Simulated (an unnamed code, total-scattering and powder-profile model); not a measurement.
**Local structure from G(r)**

The sample is crystalline Fe3CuP4. Simulated PDF in the usual small-box form: Gaussian pair peaks weighted by bi bj/⟨b⟩² (atomic numbers for X-rays), the baseline −4πρ₀r, resolution damping and a Fourier cut at Qmax. Settings: X-ray weights (bi = Z), Uiso Cu 0.0089, Fe 0.008, P 0.0104 Å², Qmax 30 Å⁻¹, Qdamp 0.06 Å⁻¹, Qbroad 0.017 Å⁻¹, δ₂ 0 Å², r up to 10.0 Å.

r in Å, G in Å⁻²: 1.00 -1.1, 1.20 -1.3, 1.40 -1.5, 1.60 -1.7, 1.80 -1.9, 2.00 -1.1, 2.20 2.8, 2.40 3.1, 2.60 1.4, 2.80 -0.4, 3.00 -2.2, 3.20 -1.0, 3.40 -0.9, 3.60 -1.5, 3.80 0.6, 4.00 4.3, 4.20 3.0, 4.40 -1.6, 4.60 -1.9, 4.80 -1.7, 5.00 -1.1, 5.20 -0.7, 5.40 0.5, 5.60 0.9, 5.80 -1.3, 6.00 0.4, 6.20 3.4, 6.40 2.2, 6.60 0.3, 6.80 -2.7, 7.00 -1.8, 7.20 -1.3, 7.40 0.6, 7.60 -0.3, 7.80 -1.2, 8.00 0.4, 8.20 3.6, 8.40 1.4, 8.60 0.0, 8.80 -1.8, 9.00 -0.9, 9.20 -0.8, 9.40 -0.1, 9.60 -2.0, 9.80 -0.4, 10.00 3.2

**Question.** Assign the peaks at low r and give the coordination.

| maximum (Å) | G (Å⁻²) | heaviest pairs near it |
| --- | --- | --- |
| 2.30 | 3.7 | Fe–P 2.127 to 2.381 Å, 6 per Fe on average; Cu–P 2.236 to 2.406 Å, 5 per Cu on average |
| 3.30 | -0.5 | Fe–Fe 3.289 Å, 2 per Fe on average; P–P 3.182 to 3.423 Å, 6.5 per P on average; Cu–Cu 3.289 Å, 2 per Cu on average |

Weights bi bj/⟨b⟩² an atom pair: Cu–Cu 1.93, Cu–Fe 1.73, Cu–P 1.00, Fe–Fe 1.55, Fe–P 0.89, P–P 0.52.

Further pairs under 3.3 Å, not among the heaviest above: Cu–P 2.484 Å, 1 per Cu; Cu–Fe 2.536 Å, 1 per Cu; Fe–Fe 2.540 Å, 0.7 per Fe; Fe–Fe 2.575 Å, 0.7 per Fe; P–P 2.577 Å, 1 per P; Cu–Fe 2.618 Å, 1 per Cu.

Some elements scatter nearly alike (Cu and Fe), so their split among the neighbours comes from the model, not from G(r).

Below the shortest distance G follows −4πρ₀r with ρ₀ = 0.0872 Å⁻³, a slope of -1.096 Å⁻³. The cut at Qmax adds ripples of period 2π/Qmax = 0.21 Å.

The structure:

Space group Pm (no. 6), a = 4.9948 Å, b = 3.2894 Å, c = 5.5854 Å, β = 90.63°.

| site | atom | x | y | z |
| --- | --- | --- | --- | --- |
| 1b | Cu | 0.5062 | 1/2 | 0.6907 |
| 1a | Fe | 0.9955 | 0 | 0.1992 |
| 1a | Fe | 0.5003 | 0 | 0.2978 |
| 1b | Fe | 0.9992 | 1/2 | 0.8044 |
| 1a | P | 0.8320 | 0 | 0.5755 |
| 1a | P | 0.2913 | 0 | 0.9280 |
| 1b | P | 0.1822 | 1/2 | 0.4112 |
| 1b | P | 0.7061 | 1/2 | 0.0998 |

The structure is made up (other elements in a known structure type) and was relaxed with DFT (PBEsol) in that symmetry; it need not be stable.

The run (unnamed code, cell relaxation, PBEsol, spin-polarised, Fe3CuP4, 8 atoms, k-mesh 5×8×5, cutoff 420 eV) took 3 min on 4 threads of Intel Xeon Platinum 8488C (Sapphire Rapids), shared host.

[A formula made up here can match a known compound.]
